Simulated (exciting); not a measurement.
# Core excitons at the Cl K edge of LiCl

How far do the exchange and direct terms reshape the Cl K edge of LiCl?

Calculated with exciting sodium; X-ray absorption, core-level Bethe-Salpeter equation, exchange and statically screened direct term, Tamm-Dancoff, all-electron LAPW+lo LDA.

The database entry behind the starting cell differs from later determinations by our own check (0.1 to 0.3 % short, probably kX units), so it need not match the best structure at ambient conditions.

## (1) The structure

The structure is cubic, space group Fm-3m (No. 225). The conventional cell has a = 5.130 Å, b = 5.130 Å, c = 5.130 Å, α = 90.00°, β = 90.00°, γ = 90.00°. Cl has 6 Li at 2.56 Å nearest. Nearest to Li lie 6 Cl at 2.56 Å. Farther neighbours and most contacts between anions are not listed.

Structure file:

```xyz
2
Lattice="0.0000 2.5648 2.5648 2.5648 0.0000 2.5648 2.5648 2.5648 0.0000" Properties=species:S:1:pos:R:3 pbc="T T T"
Cl    2.5648    2.5648    2.5648
Li    0.0000    0.0000    0.0000
```

Differences between curves are given as r.m.s. difference over r.m.s. height.

## (2) The self-consistent potential

The species files are the program's own, with muffin-tin radii set in the input.

Input file input.xml:

```
<input>
  <title>LiCl</title>
  <structure speciespath="." autormt="false" epslat="1.0e-5">
    <crystal>
      <basevect>0.0000000000 4.8467128718 4.8467128718</basevect>
      <basevect>4.8467128718 0.0000000000 4.8467128718</basevect>
      <basevect>4.8467128718 4.8467128718 0.0000000000</basevect>
    </crystal>
    <species speciesfile="Cl.xml" rmt="2.300">
      <atom coord="0.5000000000 0.5000000000 0.5000000000"/>
    </species>
    <species speciesfile="Li.xml" rmt="2.300">
      <atom coord="0.0000000000 0.0000000000 0.0000000000"/>
    </species>
  </structure>
  <groundstate do="fromscratch" xctype="LDA_PW" ngridk="5 5 5" rgkmax="7" gmaxvr="14" nempty="8" swidth="0.001" maxscl="100" epsengy="1e-5"/>
</input>
```

Launch:

```bash
OMP_NUM_THREADS=1 mpirun -n 2 exciting
```

Output:

```text
EXCITING SODIUM started
********************************************************************************
* Ground-state run starting from atomic densities                              *
********************************************************************************
+ Starting initialization                                                      +
 Lattice vectors (cartesian) :
      0.0000000000      4.8467128718      4.8467128718
      4.8467128718      0.0000000000      4.8467128718
      4.8467128718      4.8467128718      0.0000000000
 Reciprocal lattice vectors (cartesian) :
     -0.6481903791      0.6481903791      0.6481903791
      0.6481903791     -0.6481903791      0.6481903791
      0.6481903791      0.6481903791     -0.6481903791
 Unit cell volume                           :     227.7046355221
 Brillouin zone volume                      :       1.0893507410
 Species :    1 (Cl)
     parameters loaded from                 :    Cl.xml
     name                                   :    chlorine
     nuclear charge                         :     -17.00000000
     electronic charge                      :      17.00000000
     atomic mass                            :   64626.31859000
     muffin-tin radius                      :       2.30000000
     # of radial points in muffin-tin       :     300
     atomic positions (lattice) :
       1 :   0.00000000  0.00000000  0.00000000
 Species :    2 (Li)
     parameters loaded from                 :    Li.xml
     name                                   :    lithium
     nuclear charge                         :      -3.00000000
     electronic charge                      :       3.00000000
     atomic mass                            :   12652.66897000
     muffin-tin radius                      :       2.30000000
     # of radial points in muffin-tin       :     250
     atomic positions (lattice) :
       1 :   0.50000000  0.50000000  0.50000000
 Total number of atoms per unit cell        :       2
 Spin treatment                             :    spin-unpolarised
 Number of Bravais lattice symmetries       :      48
 Number of crystal symmetries               :      48
 k-point grid                               :       5    5    5
 Total number of k-points                   :      10
 k-point set is reduced with crystal symmetries
 R^MT_min * |G+k|_max (rgkmax)              :       7.00000000
 Species with R^MT_min                      :       1 (Cl)
 Maximum |G+k| for APW functions            :       3.04347826
 Maximum |G| for potential and density      :      14.00000000
 G-vector grid sizes                        :      32    32    32
 Total number of G-vectors                  :   10489
 Maximum angular momentum used for
     APW functions                          :       8
     computing H and O matrix elements      :       8
     potential and density                  :       8
     inner part of muffin-tin               :       2
 Total nuclear charge                       :     -20.00000000
 Total electronic charge                    :      20.00000000
 Total core charge                          :      10.00000000
 Total valence charge                       :      10.00000000
 Number of empty states                     :       8
 Total number of valence states             :      14
 Maximum Hamiltonian size                   :     119
 Maximum number of plane-waves              :     113
 Total number of local-orbitals             :       6
 Exchange-correlation type                  :       3
     Perdew-Wang, Phys. Rev. B 45, 13244 (1992)
 Smearing scheme                            :    Gaussian
 Smearing width                             :       0.00100000
 Using multisecant Broyden potential mixing
+ Ending initialization                                                        +
********************************************************************************
* Groundstate module started                                                   *
********************************************************************************
 Output level for this task is set to normal
+ Self-consistent loop started                                                 +
 Density and potential initialised from atomic data
+ SCF iteration number :    1                                                  +
 Total energy                               :      -468.65803114
 _______________________________________________________________
 Fermi energy                               :         0.07920990
 Kinetic energy                             :       469.02180410
 Coulomb energy                             :      -908.99380466
 Exchange energy                            :       -27.17009076
 Correlation energy                         :        -1.51593982
 DOS at Fermi energy (states/Ha/cell)       :         0.00000000
 Electron charges :
     core                                   :        10.00000000
     core leakage                           :         0.00000754
     valence                                :        10.00000000
     interstitial                           :         1.64027940
     charge in muffin-tin spheres :
                  atom     1    Cl          :        16.02776068
                  atom     2    Li          :         2.33195992
     total charge in muffin-tins            :        18.35972060
     total charge                           :        20.00000000
 Estimated fundamental gap                  :         0.23489113
        valence-band maximum at    1      0.0000  0.0000  0.0000
     conduction-band minimum at    1      0.0000  0.0000  0.0000
[... further iterations ...]
| Convergence targets achieved. Performing final SCF iteration                 +
 Total energy                               :      -467.74865426
 _______________________________________________________________
 Fermi energy                               :         0.09026450
 Kinetic energy                             :       469.50385122
 Coulomb energy                             :      -908.61306393
 Exchange energy                            :       -27.12554961
 Correlation energy                         :        -1.51389194
 DOS at Fermi energy (states/Ha/cell)       :         0.00000000
 Electron charges :
     core                                   :        10.00000000
     core leakage                           :         0.00000757
     valence                                :        10.00000000
     interstitial                           :         1.69994990
     charge in muffin-tin spheres :
                  atom     1    Cl          :        15.94276212
                  atom     2    Li          :         2.35728798
     total charge in muffin-tins            :        18.30005010
     total charge                           :        20.00000000
 Estimated fundamental gap                  :         0.22282800
        valence-band maximum at    1      0.0000  0.0000  0.0000
     conduction-band minimum at    1      0.0000  0.0000  0.0000
+ Self-consistent loop stopped                                                 +
 STATE.OUT is written
********************************************************************************
* Groundstate module stopped                                                   *
********************************************************************************
 Total time spent (seconds)                 :         7.15
- CAUTION! Warnings have been written in file WARNING.OUT !                    -
| EXCITING SODIUM stopped                                                      =
```

The job ended after 9 s (2 MPI ranks of Arm Neoverse V1, shared host).

The warnings file holds hints only, no warning.

The mesh shows a gap of 6.06 eV. Core levels (Dirac, from the valence top):

```
atom  level  energy (eV)
  Cl  1s1/2      -2732.8
  Cl  2s1/2       -242.9
  Cl  2p1/2       -183.9
  Cl  2p3/2       -182.2
```

## (3) A richer basis for the empty states

Each species file gets more local orbitals, built from u and its energy derivative at 0.15 Ha and u at 0.9 Ha.

input.xml is that of step 2.

Input file SPECIES.xml, added lines:

```
<lo l="L">  <!-- L = 0, 1, 2 -->
  <wf matchingOrder="0" trialEnergy="0.1500" searchE="false"/>
  <wf matchingOrder="1" trialEnergy="0.1500" searchE="false"/>
  <wf matchingOrder="0" trialEnergy="0.9000" searchE="false"/>
</lo>
```

Launch:

```bash
OMP_NUM_THREADS=1 mpirun -n 2 exciting
```

Output:

```text
EXCITING SODIUM started
********************************************************************************
* Ground-state run starting from atomic densities                              *
********************************************************************************
+ Starting initialization                                                      +
[... lattice and species ...]
 Spin treatment                             :    spin-unpolarised
 Number of Bravais lattice symmetries       :      48
[...]
+ Self-consistent loop stopped                                                 +
 STATE.OUT is written
********************************************************************************
* Groundstate module stopped                                                   *
********************************************************************************
 Total time spent (seconds)                 :         6.65
- CAUTION! Warnings have been written in file WARNING.OUT !                    -
| EXCITING SODIUM stopped                                                      =
[key lines of the parts left out:]
Total energy                               :      -467.74917632
Fermi energy                               :         0.08989714
```

The job ended after 7.5 s (2 MPI ranks).

Against the first ground state the total energy moves by -7 meV an atom and the gap by -0.08 eV.

(Part 1 of 2 ends here.)

[Banner, clock and machine lines of the logs are left out without a mark of their own.]

[Logs are printed without paths, hosts, clocks, repeated set-up lines and the standing remarks that a program may print on its own settings, such as how far it seeks lower states.]

[Hosts, paths, dates, database ids (printed as entryN), source tags and the programs' standing remarks are cut or masked in the printed files.]
